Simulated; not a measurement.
**What do other settings change for random alloy of the diamond Si-C (dilute carbon) line, x = 0.0156 (64 atoms)?**

The cell holds 64 atoms: 63 Si and 1 C. Its edges and angles: a = 10.877 Å, b = 10.877 Å, c = 10.877 Å, α = 90.0°, β = 90.0°, γ = 90.0°. It derives from Si (diamond Si-C (dilute carbon)) and C, repeated 2×2×2. Diamond Si-C (dilute carbon): 64 atoms, 1 of 64 Si sites given to C at random, cell and internal coordinates interpolated linearly between the end members (Vegard's rule); not relaxed, displaced by a Gaussian of 0.02 Å. Lattice constants are starting values near those of PBE.

Geometry: as built.

Reference run: Kohn-Sham DFT, PBE, PAW (set soft_2), plane waves, cutoff 420 eV, Γ point, fixed occupations.

- r.m.s. force component: 0.4531 eV/Å
- pressure: 1.352 GPa
- gap (highest filled to lowest empty level): 0.4062 eV
- SCF cycles: 8
- time: 16 s on 4 threads of Arm Neoverse V1, shared host

**Question.** The same geometry is run again with each of these changes. How far do the results move, and how long does each run take?
- cutoff 300 eV
- functional r2SCAN (500 eV)
- support functions medium
- spin polarised
- cutoff 200 eV
- scf.occupations.method = "methfessel_paxton" and scf.occupations.width = 0.005

Differences are against the plane-wave reference (Kohn-Sham DFT, PBE, PAW (set soft_2), plane waves), whose r.m.s. force component is 0.453 eV/Å. Energies are set beside the reference only for runs with its functional, potentials and electron count. The program adds a Pulay correction for the finite basis to its stress, so pressure follows the cutoff otherwise than in a code without one. Times are for 4 threads of Arm Neoverse V1, shared host. The reference's time includes ELF and grids, which some other runs skip.

```
                                                                           run  Δ force, r.m.s. (meV/Å)  share of r.m.s. force (%)  Δ energy (meV/atom)  Δ pressure (GPa)  Δ gap (eV)  cycles   time  host memory (GiB)
                                                                     reference                        -                          -                    -                 -           -       8   16 s                1.1
                                                                 cutoff 300 eV                     3.73                      0.823                 19.7            0.0918     -0.0101       8  9.4 s               0.76
                                                    functional r2SCAN (500 eV)                     14.5                       3.19                    -             -1.34       0.164       8   44 s                2.8
                                                      support functions medium                     0.16                     0.0354               -0.317           -2.0e-4      3.0e-4       9   60 s                1.7
                                                              spin polarised §                    0.007                     0.0016                    0                 0           0       9   15 s                1.3
                                                                 cutoff 200 eV                     19.1                       4.22                  166              1.83     -0.0576       8  4.1 s               0.56
scf.occupations.method = "methfessel_paxton" and scf.occupations.width = 0.005                     0.01                     0.0022                    0                 0           0       6   13 s                1.1
```

§ No starting moments were typed, so this run doesn't test for magnetism.

The change to functional r2SCAN (500 eV) moves the forces by 14 meV/Å r.m.s. (3.2 %). Left aside, for changing more than the model or being in doubt: spin polarised (0.007 meV/Å). Among numerical settings the force difference runs from 0.01 meV/Å (scf.occupations.method = "methfessel_paxton" and scf.occupations.width = 0.005) to 19 meV/Å (cutoff 200 eV). At 64 atoms the run with support functions medium takes roughly 3.9 times the time of plane waves (whose run also made extra analyses, so the like-for-like ratio is larger), in 9 SCF cycles against 8. Differences between support functions and plane waves include what basis error the plane-wave run still has. 

[Logs are printed without paths, hosts, clocks, repeated set-up lines and the standing remarks that a program may print on its own settings, such as how far it seeks lower states.]

[Hosts, paths, dates, database ids (printed as entryN), source tags and the programs' standing remarks are cut or masked in the printed files.]
